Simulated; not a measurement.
# Ta2NS2 MXene monolayer in a perpendicular field

Wanted: the out-of-plane response of the Ta2NS2 MXene monolayer. A positive field points along +c.

Main program and level: unnamed code; plane-wave DFT, PBE-D3(BJ), built-in PAW (set soft_1); PAW set soft_1, in the first sound run; inputs show where later runs differ.

## 1. The structure

The cell holds 5 atoms: 2 S, 2 Ta and 1 N. Cell: a = 3.155 Å, b = 3.155 Å, c = 43.244 Å, α = 90.0°, β = 90.0°, γ = 120.0°. Vacuum lies along c.

## 2. Relaxing the slab

The starting cell is a guess, so the in-plane lattice and the atoms are relaxed first, with the slab cut off from its images along the normal.

input.yaml reads:

```yaml
crystal:
  lattice:
    - [3.15458, 0.0, 0.0]
    - [-1.57729, 2.7319464183, 0.0]
    - [0.0, 0.0, 43.2441631042]
  atoms:
    - { symbol: S, position: [0.3333333333, 0.6666666667, 0.4289596253] }
    - { symbol: Ta, position: [0.6666666667, 0.3333333333, 0.471216619] }
    - { symbol: "N", position: [0.0, 0.0, 0.5] }
    - { symbol: Ta, position: [0.3333333333, 0.6666666667, 0.528783381] }
    - { symbol: S, position: [0.6666666667, 0.3333333333, 0.5710403747] }
  periodic: [true, true, false]
kpoints:
  mp_grid: { grid: [12, 12, 1] }
hamiltonian:
  xc: pbe
  dispersion: d3bj
  pseudopotentials: { kind: paw, paw: { folder: soft_1 } }
scf:
  occupations: { method: fermi_dirac, width: 0.05 }
  convergence: { dr2_threshold: 1.0e-09 }
relax:
  f_tol: 0.004
  max_steps: 90
  cell: {}
output:
  write_potential: true
  write_density: true
  volumetric_format: npy
```

Command:

```
> dft run input.yaml --threads 4 --pin off --max-ram 6144MiB --backend cpu --events-out ev --progress --plain --runs-dir out
```

Numbers of over 12 decimals in the logs are rounded to 6 here.

The log of the run:

```text
Warning: relax.cell: scf.convergence.dr2_threshold = 1e-9 eV is looser than the 1.91839896452e-10 eV advised for a relaxation that steers and ends on the stress (1e-10 eV for each atom of the cell: 5, times the square of relax.cell.stress_2d_tol = 0.05 N/m over 16.1 Å (the atoms' height at the walk's start and 5 Å past either face), 3.097e-2 GPa, over a crystal's default 0.05). What an SCF threshold leaves in a stress goes as its square root, and in the free energy as the threshold itself, and one threshold admits the most on a small cell: [figures from the program's tests cut] Set scf.convergence.dr2_threshold to 1.91839896452e-10 eV or tighter. [rest of the remark cut]
Engine: dft, aarch64-unknown-linux-gnu
Pseudopotentials: kind: paw
Pseudopotential: S, paw, valence charge 6, recommended cutoff 420 eV (normal), soft_1/S.paw
Pseudopotential: Ta, paw, valence charge 13, recommended cutoff 420 eV (normal), soft_1/Ta.paw
Pseudopotential: N, paw, valence charge 5, recommended cutoff 420 eV (normal), soft_1/N.paw
Functional definition: PBE
  parameter kappa = 0.804
  parameter beta = 0.066725
  exchange = pbe_x(kappa = kappa, mu = beta*pi^2/3)
  correlation = pbe_c(beta = beta)
Crystal: 5 atoms, lattice volume = 372.684 Å³
Basis set: ecut = 420 eV, 7189 PW (Γ), exchange–correlation on 48×48×600 points (8 copies of the dense FFT grid, shifted against one another)
Bands: 27, of which v1, the nominal top of the filled ones, is band 22 counted from 1 (21 counted from 0)
Symmetry: 12 space group operations
Space group: P-3m1 (ITA 164), of the structure as read, at distance tolerance 7.2e-5 Å
k-points: 19 of 144
Non-local potential: S, projectors of the file, l = 0: 2, l = 1: 2, l = 2: 1
Non-local potential: Ta, projectors of the file, l = 0: 3, l = 1: 2, l = 2: 2, l = 3: 1
Non-local potential: N, projectors of the file, l = 0: 2, l = 1: 2, l = 2: 1
PAW form: soft (Blöchl's): semilocal exchange-correlation on the pseudo side does not see the compensation charge
PAW one-centre angular grid: S, 110 points (default); XC on 64 Gauss nodes
PAW one-centre angular grid: Ta, 590 points (default); XC on 64 Gauss nodes
PAW one-centre angular grid: N, 110 points (default); XC on 64 Gauss nodes
Initial density: superposition of atomic densities (neutral atoms: chi_scale 0, normalization atom)
Initial wavefunctions: pseudopotential atomic-orbital guess
Functional: x = pbe(κ = 0.804, μ = 0.219515), c = pbe(β = 0.066725)
SCF iter   1: F=—  HF=-22062.822546 eV  |F-HF|=—  |Δ(HF+E_count)|=         —  Δρ=4.03e-2  dr2=8.12e0  ethr=3.10e-3  ⟨swp⟩=14.0  Hψ=4111  notcnv=0
preconditioner: auto → LDOS  [metal: Δε(μ)=0.068 eV  Ē_g=9.264 eV  σ=0.050 eV  W_gap=0.32  n_scr=26 (ndim 8)  ℏωp=10.0 eV  f_vac=0.766  D(μ)=1.91/eV (n_scr^D=12)  β→1.0]
SCF iter   2: F=—  HF=-22061.000677 eV  |F-HF|=—  |Δ(HF+E_count)|=    1.82e0  Δρ=1.83e-2  dr2=1.23e0  ethr=3.10e-3  ⟨swp⟩=5.6  Hψ=1826  notcnv=0  defer=5
SCF iter   3: F=—  HF=-22060.698485 eV  |F-HF|=—  |Δ(HF+E_count)|=   3.02e-1  Δρ=3.75e-3  dr2=8.23e-2  ethr=2.86e-3  ⟨swp⟩=3.7  Hψ=1313  notcnv=0  defer=3
SCF iter   4: F=—  HF=-22060.681721 eV  |F-HF|=—  |Δ(HF+E_count)|=   1.68e-2  Δρ=9.86e-4  dr2=1.08e-2  ethr=1.91e-4  ⟨swp⟩=3.8  Hψ=1433  notcnv=0  defer=3
SCF iter   5: F=—  HF=-22060.680942 eV  |F-HF|=—  |Δ(HF+E_count)|=   7.79e-4  Δρ=2.66e-4  dr2=1.65e-4  ethr=2.51e-5  ⟨swp⟩=3.3  Hψ=999  notcnv=0  defer=3
SCF iter   6: F=—  HF=-22060.681141 eV  |F-HF|=—  |Δ(HF+E_count)|=   1.99e-4  Δρ=6.57e-5  dr2=1.12e-5  ethr=3.84e-7  ⟨swp⟩=4.1  Hψ=1364  notcnv=0  defer=3
SCF iter   7: F=—  HF=-22060.681134 eV  |F-HF|=—  |Δ(HF+E_count)|=   6.99e-6  Δρ=1.08e-5  dr2=4.14e-7  ethr=2.61e-8  ⟨swp⟩=3.9  Hψ=1281  notcnv=0  defer=3
SCF iter   8: F=—  HF=-22060.680943 eV  |F-HF|=—  |Δ(HF+E_count)|=   1.90e-4  Δρ=2.50e-6  dr2=1.67e-8  ethr=9.62e-10  ⟨swp⟩=3.6  Hψ=1282  notcnv=0  defer=3
SCF iter   9: F=—  HF=-22060.680943 eV  |F-HF|=—  |Δ(HF+E_count)|=   1.52e-7  Δρ=7.15e-7  dr2=2.45e-9  ethr=2.33e-12  ⟨swp⟩=15.5  Hψ=5486  notcnv=0
SCF iter  10: F=-22060.680943 eV  HF=-22060.680943 eV  |F-HF|=6.30e-9  |Δ(HF+E_count)|=   1.06e-8  Δρ=1.75e-7  dr2=1.04e-10  ethr=2.33e-12  ⟨swp⟩=12.9  Hψ=4525  notcnv=0
SCF 1 converged in 10 iterations: F = -22060.680943 eV  dr2 = 1.04e-10
  greatest PAW one-centre occupation: 0.999 electrons in one spin orbital (limit 2), on the Ta atom at site 3 (counted from 0), in its partial waves of l = 0
relax step   1: F+E_penalty+E_count = -22060.68094343 eV  Δ(F+E_penalty+E_count) = +0.000e0 eV  max|allowed force component| = 2.408e0 eV/Å  Δτ_max = 0.0000 Å  P = +0.893 N/m  Ω = 372.684 Å³  fix = [c, alpha, beta]  reactions: c +0.000 N/m  (10 SCF iters, accepted)
Crystal: 5 atoms, lattice volume = 376.641 Å³
Basis set: ecut = 420 eV, 7345 PW (Γ), exchange–correlation on 48×48×600 points (8 copies of the dense FFT grid, shifted against one another)
Initial density: handed on by an earlier stage of this run
Initial wavefunctions: those handed on with the density
iter 1 solved again at ethr=5.25e-4 eV; its pass at ethr=3.10e-3 eV (dr2=2.26e-1 eV) is discarded
SCF iter   1: F=—  HF=-22061.249013 eV  |F-HF|=—  |Δ(HF+E_count)|=         —  Δρ=5.02e-3  dr2=2.34e-1  ethr=5.25e-4  ⟨swp⟩=2.3  Hψ=5297  notcnv=0
preconditioner: auto → LDOS  [metal: Δε(μ)=0.071 eV  Ē_g=8.773 eV  σ=0.050 eV  W_gap=0.34  n_scr=26 (ndim 8)  ℏωp=9.9 eV  f_vac=0.781  D(μ)=1.92/eV (n_scr^D=12)  β→1.0]
SCF iter   2: F=—  HF=-22061.233025 eV  |F-HF|=—  |Δ(HF+E_count)|=   1.60e-2  Δρ=2.84e-3  dr2=1.24e-1  ethr=5.25e-4  ⟨swp⟩=4.1  Hψ=1058  notcnv=0
SCF iter   3: F=—  HF=-22061.211580 eV  |F-HF|=—  |Δ(HF+E_count)|=   2.14e-2  Δρ=4.52e-4  dr2=1.86e-3  ethr=2.89e-4  ⟨swp⟩=3.8  Hψ=1089  notcnv=0
SCF iter   4: F=—  HF=-22061.211737 eV  |F-HF|=—  |Δ(HF+E_count)|=   1.56e-4  Δρ=1.29e-4  dr2=6.98e-5  ethr=4.32e-6  ⟨swp⟩=3.5  Hψ=1185  notcnv=0
SCF iter   5: F=—  HF=-22061.211782 eV  |F-HF|=—  |Δ(HF+E_count)|=   4.54e-5  Δρ=2.45e-5  dr2=2.06e-6  ethr=1.62e-7  ⟨swp⟩=3.8  Hψ=1243  notcnv=0
SCF iter   6: F=—  HF=-22061.211597 eV  |F-HF|=—  |Δ(HF+E_count)|=   1.85e-4  Δρ=5.58e-6  dr2=7.82e-8  ethr=4.79e-9  ⟨swp⟩=3.8  Hψ=1276  notcnv=0
SCF iter   7: F=—  HF=-22061.211597 eV  |F-HF|=—  |Δ(HF+E_count)|=   4.57e-7  Δρ=1.74e-6  dr2=1.61e-8  ethr=1.82e-10  ⟨swp⟩=3.6  Hψ=1262  notcnv=0
SCF iter   8: F=-22061.211598 eV  HF=-22061.211598 eV  |F-HF|=8.87e-9  |Δ(HF+E_count)|=   4.65e-8  Δρ=3.98e-7  dr2=5.97e-10  ethr=2.33e-12  ⟨swp⟩=12.9  Hψ=5602  notcnv=0
SCF 2 converged in 8 iterations: F = -22061.211598 eV  dr2 = 5.97e-10
[...]
SCF iter   6: F=—  HF=-22061.433741 eV  |F-HF|=—  |Δ(HF+E_count)|=   3.31e-5  Δρ=1.86e-5  dr2=1.18e-6  ethr=2.98e-8  ⟨swp⟩=3.2  Hψ=1010  notcnv=0  defer=4
SCF iter   7: F=—  HF=-22061.433553 eV  |F-HF|=—  |Δ(HF+E_count)|=   1.89e-4  Δρ=4.55e-6  dr2=4.66e-8  ethr=2.75e-9  ⟨swp⟩=3.2  Hψ=1132  notcnv=0  defer=4
SCF iter   8: F=—  HF=-22061.433553 eV  |F-HF|=—  |Δ(HF+E_count)|=   2.86e-7  Δρ=1.37e-6  dr2=3.36e-9  ethr=1.08e-10  ⟨swp⟩=3.7  Hψ=1218  notcnv=0  defer=4
SCF iter   9: F=-22061.433553 eV  HF=-22061.433553 eV  |F-HF|=6.88e-9  |Δ(HF+E_count)|=   7.83e-8  Δρ=2.86e-7  dr2=2.41e-10  ethr=2.33e-12  ⟨swp⟩=13.9  Hψ=4854  notcnv=0
SCF 3 converged in 9 iterations: F = -22061.433553 eV  dr2 = 2.41e-10
relax step   3: F+E_penalty+E_count = -22061.43355287 eV  Δ(F+E_penalty+E_count) = -2.220e-1 eV  max|allowed force component| = 9.837e-1 eV/Å  Δτ_max = 0.1950 Å  P = +0.913 N/m  Ω = 406.644 Å³  energy of the carried Pulay correction = -4.149e-3 eV  fix = [c, alpha, beta]  reactions: c +0.000 N/m  (9 SCF iters, accepted)
[...]
relax step   4: F+E_penalty+E_count = -22061.47690615 eV  Δ(F+E_penalty+E_count) = -4.335e-2 eV  max|allowed force component| = 1.654e-1 eV/Å  Δτ_max = 0.0612 Å  P = +0.225 N/m  Ω = 401.467 Å³  energy of the carried Pulay correction = -3.540e-3 eV  fix = [c, alpha, beta]  reactions: c +0.000 N/m  (9 SCF iters, accepted)
[...]
relax step   5: F+E_penalty+E_count = -22061.47955605 eV  Δ(F+E_penalty+E_count) = -2.650e-3 eV  max|allowed force component| = 1.285e-2 eV/Å  Δτ_max = 0.0171 Å  P = +0.028 N/m  Ω = 403.473 Å³  energy of the carried Pulay correction = -3.777e-3 eV  fix = [c, alpha, beta]  reactions: c +0.000 N/m  (8 SCF iters, accepted)
[...]
relax step   6: F+E_penalty+E_count = -22061.47957444 eV  Δ(F+E_penalty+E_count) = -1.839e-5 eV  max|allowed force component| = 8.036e-4 eV/Å  Δτ_max = 0.0010 Å  P = +0.006 N/m  Ω = 403.427 Å³  energy of the carried Pulay correction = -3.772e-3 eV  fix = [c, alpha, beta]  reactions: c +0.000 N/m  (6 SCF iters, accepted)
[...]
relax step   7: F+E_penalty+E_count = -22061.48566249 eV  Δ(F+E_penalty+E_count) = -6.088e-3 eV  max|allowed force component| = 1.279e-3 eV/Å  Δτ_max = 0.0000 Å  P = +0.111 N/m  Ω = 403.427 Å³  fix = [c, alpha, beta]  reactions: c +0.000 N/m  stress off target by 1.11e-1 N/m on what of the cell is left free  SCF on the basis re-selected at this cell (its energy is not comparable with the rows above)  (6 SCF iters)
[...]
relax step   8: F+E_penalty+E_count = -22061.48564838 eV  Δ(F+E_penalty+E_count) = +1.411e-5 eV  max|allowed force component| = 2.389e-3 eV/Å  Δτ_max = 0.0011 Å  P = -0.000 N/m  Ω = 403.768 Å³  energy of the carried Pulay correction = -4.038e-5 eV  fix = [c, alpha, beta]  reactions: c -0.000 N/m  (6 SCF iters, accepted)
iter 1 solved again at ethr=8.35e-7 eV; its pass at ethr=3.10e-3 eV (dr2=3.59e-4 eV) is discarded
SCF iter   1: F=—  HF=-22061.485802 eV  |F-HF|=—  |Δ(HF+E_count)|=         —  Δρ=4.84e-6  dr2=1.88e-8  ethr=8.35e-7  ⟨swp⟩=6.5  Hψ=6875  notcnv=0
eigensolver tolerance schedule: the retry pair's looser diagonalisation over-reported the residual by 19107.48 of it (diagonalisation noise at an unbounded share of the residual, at the tolerance the schedule requests for it); recorded, not acted on — ethr = c·dr2/N_el stays at c = 1.0e-1
preconditioner: auto → LDOS  [insulator: Δε(μ)=0.179 eV  Ē_g=8.753 eV  σ=0.050 eV  W_gap=0.61  n_scr=24 (ndim 8)  ℏωp=9.6 eV  f_vac=0.787  D(μ)=1.11/eV (n_scr^D=8)  ε∞_Penn≈2.2  β→1.0]
SCF iter   2: F=—  HF=-22061.485688 eV  |F-HF|=—  |Δ(HF+E_count)|=   1.14e-4  Δρ=2.67e-6  dr2=9.31e-8  ethr=4.37e-11  ⟨swp⟩=7.3  Hψ=2538  notcnv=0
SCF iter   3: F=—  HF=-22061.485688 eV  |F-HF|=—  |Δ(HF+E_count)|=   5.76e-9  Δρ=1.04e-6  dr2=3.68e-9  ethr=4.37e-11  ⟨swp⟩=3.8  Hψ=1063  notcnv=0
SCF iter   4: F=—  HF=-22061.485688 eV  |F-HF|=—  |Δ(HF+E_count)|=   4.49e-8  Δρ=3.34e-7  dr2=1.38e-9  ethr=8.57e-12  ⟨swp⟩=3.1  Hψ=1238  notcnv=0
SCF iter   5: F=-22061.485688 eV  HF=-22061.485688 eV  |F-HF|=3.18e-9  |Δ(HF+E_count)|=   4.15e-8  Δρ=1.84e-7  dr2=1.70e-10  ethr=2.33e-12  ⟨swp⟩=18.8  Hψ=4965  notcnv=0
SCF 9 converged in 5 iterations: F = -22061.485688 eV  dr2 = 1.70e-10
relax step   9: F+E_penalty+E_count = -22061.48568799 eV  Δ(F+E_penalty+E_count) = -3.962e-5 eV  max|allowed force component| = 2.388e-3 eV/Å  Δτ_max = 0.0000 Å  P = -0.000 N/m  Ω = 403.768 Å³  fix = [c, alpha, beta]  reactions: c -0.000 N/m  stress off target by 1.63e-4 N/m on what of the cell is left free  SCF on the basis re-selected at this cell (its energy is not comparable with the rows above)  (5 SCF iters)
basis re-selected at this cell: Δ(F+E_penalty+E_count) = -3.962e-5 eV, ΔP = +0.000 N/m vs the last step (what re-selecting the basis moved, of the pressure what is left beyond the Pulay correction that the steps carried, after the strain that the cell walked since its last selection, with what the two solves' SCF thresholds leave and, on support functions, any second-order correction that the steps lacked; it is no m [...]
SCF converged after 5 iterations
Free energy (F): -22061.485688 eV
Harris-Foulkes:  -22061.485688 eV  (|F-HF|=3.18e-9)
Internal energy: -22061.476225 eV  (E = F + TS)
E sigma→0 (E₀):  -22061.480957 eV
Entropy (-TS):   -0.009463 eV (-1.893 meV/atom)
Fermi energy:    -5.045758 eV
--- Per-component energies (eV) ---
  E_band       = -1099.804435
  E_kinetic    = 1128.516193
  E_local      = -158995.444318  (includes V_loc(G=0)·N_el)
  E_nonlocal   = 82.634034
  E_hartree    = 78820.177139
  E_xc         = -881.261137
  E_vxc        = -710.145100  (∫ρ·V_xc dr)
  E_paw        = -17954.533879  (= ΣΔE_a)
  E_vpaw       = -245.720520  (= ΣTr[D̂ρ^β])
  E_aug_tail   = 0.001039  (compensation charges beyond the density's cutoff)
  E_ewald      = 75740.160465
  E_disp       = -1.725761  (pairwise vdW)
  E_smearing   = -0.009463  (= −TS)
  E_closure    = 0.000000  (closes the sum)
  Σ components = -22061.485688   (vs F -22061.485688, Δ=0.00e0)
--- Forces (eV/Å), atoms counted from 1 ---
  atom   1  S      0.00000000     0.00000000    -0.00191001
  atom   2  Ta    -0.00000000    -0.00000000     0.00238801
  atom   3  N      0.00000000     0.00000000     0.00000000
  atom   4  Ta     0.00000000     0.00000000    -0.00238801
  atom   5  S     -0.00000000    -0.00000000     0.00191001
  max |Σ_I F_I| component: 1.27e-17 eV/Å
--- 2D stress c σ (N/m, compression-positive) ---
       -0.000163       0.000000      -0.000000
        0.000000      -0.000163       0.000000
       -0.000000       0.000000      -0.000000
  P = ½ c Tr σ = -0.0002 N/m
--- Band table (eV; the first three rows and the last of 19) ---
  k-point 0: bands = [... 18 lower, -6.4421, -6.4421, -6.1902, -6.1902, -5.4278, -4.3938, -3.6266, -3.6266, ... 1 higher]
  k-point 1: bands = [... 18 lower, -7.1962, -6.9687, -6.2013, -5.6748, -5.1869, -4.0947, -3.6371, -3.5008, ... 1 higher]
  k-point 2: bands = [... 18 lower, -7.4655, -7.3065, -6.7694, -5.2403, -4.7974, -3.8548, -3.2424, -3.0243, ... 1 higher]
  k-point 18: bands = [... 18 lower, -8.9352, -8.9352, -5.2237, -5.2237, -4.5485, -2.4951, -2.4951, -2.0980, ... 1 higher]
  the weakly bound empty levels are not read free of the cell's end (no_gap_told)
--- Relaxed structure (7 steps of the walk, 7 accepted, 2 SCFs on fresh bases) ---
  F+E_penalty+E_count = -22061.48568799 eV   max|allowed force component| = 2.388e-3 eV/Å   (the final SCF, on the basis selected at the relaxed cell)
  cell:  # Å, volume = 403.7677 Å³
    - [3.283498, 0.0, 0]
    - [-1.641749, 2.843593, 0]
    - [0, 0, 43.2441631042]
  atoms:
    - { symbol: S, position: [0.333333, 0.666667, 0.436913] }
    - { symbol: Ta, position: [0.666667, 0.333333, 0.473677] }
    - { symbol: N, position: [0, 0, 0.500000] }
    - { symbol: Ta, position: [0.333333, 0.666667, 0.526323] }
    - { symbol: S, position: [0.666667, 0.333333, 0.563087] }
```

The job ended after 36 s (4 threads of Arm Neoverse V1, shared host; peak memory 0.8 GiB).

Relaxation path:

| step | energy less that of the first step (eV) | largest force component (eV/Å) | volume (Å³) |
| --- | --- | --- | --- |
| 1 | 0.0000 | 2.4079 | 372.68 |
| 2 | -0.5307 | 0.9267 | 376.64 |
| 3 | -0.7526 | 0.9837 | 406.64 |
| 4 | -0.7960 | 0.1654 | 401.47 |
| 5 | -0.7986 | 0.0128 | 403.47 |
| 6 | -0.7986 | 0.0008 | 403.43 |
| 7* | -0.8047 | 0.0013 | 403.43 |
| 8 | -0.8047 | 0.0024 | 403.77 |
| 9* | -0.8047 | 0.0024 | 403.77 |

Relaxation steps marked * repeat the geometry before them on a plane-wave basis chosen anew for their cell, so energy and pressure can jump there.

Forces are held to the 12 operations that the run works with; a distortion that breaks them can't arise in this run.

| cell as run | before | after | change |
| --- | --- | --- | --- |
| a (Å) | 3.155 | 3.283 | +4.1 % |
| b (Å) | 3.155 | 3.283 | +4.1 % |

The atoms that moved most (Å, along periodic axes as changes of fractional coordinates times the final cell, across vacuum about the mean position):

| atom | dx | dy | dz | length |
| --- | --- | --- | --- | --- |
| S5 | 0.000 | 0.000 | -0.344 | 0.344 |
| S1 | 0.000 | 0.000 | 0.344 | 0.344 |
| Ta4 | 0.000 | 0.000 | -0.106 | 0.106 |
| Ta2 | 0.000 | 0.000 | 0.106 | 0.106 |

Final coordinates:

```cif
data_structure
_symmetry_space_group_name_H-M 'P 1'
_symmetry_Int_Tables_number 1
_cell_length_a 3.2835
_cell_length_b 3.2835
_cell_length_c 43.2442
_cell_angle_alpha 90.000
_cell_angle_beta 90.000
_cell_angle_gamma 120.000
_cell_volume 403.77
loop_
_atom_site_label
_atom_site_type_symbol
_atom_site_fract_x
_atom_site_fract_y
_atom_site_fract_z
_atom_site_occupancy
S1 S 0.33333 0.66667 0.43691 1
Ta2 Ta 0.66667 0.33333 0.47368 1
N3 N 0.00000 0.00000 0.50000 1
Ta4 Ta 0.33333 0.66667 0.52632 1
S5 S 0.66667 0.33333 0.56309 1
```

Numbers from this step:

- energy at zero smearing: -22061.4810 eV

The lattice constant a goes from 3.155 to 3.283 Å.

[end of part 1 of 4]

[Logs are printed without paths, hosts, clocks, repeated set-up lines and the standing remarks that a program may print on its own settings, such as how far it seeks lower states.]

[Hosts, paths, dates, database ids (printed as entryN), source tags and the programs' standing remarks are cut or masked in the printed files.]

[Maps of the electrostatic potential energy from the program leave out the sawtooth potential of an applied field or a dipole correction, so their vacuum need not be flat; planar profiles and work functions include it.]
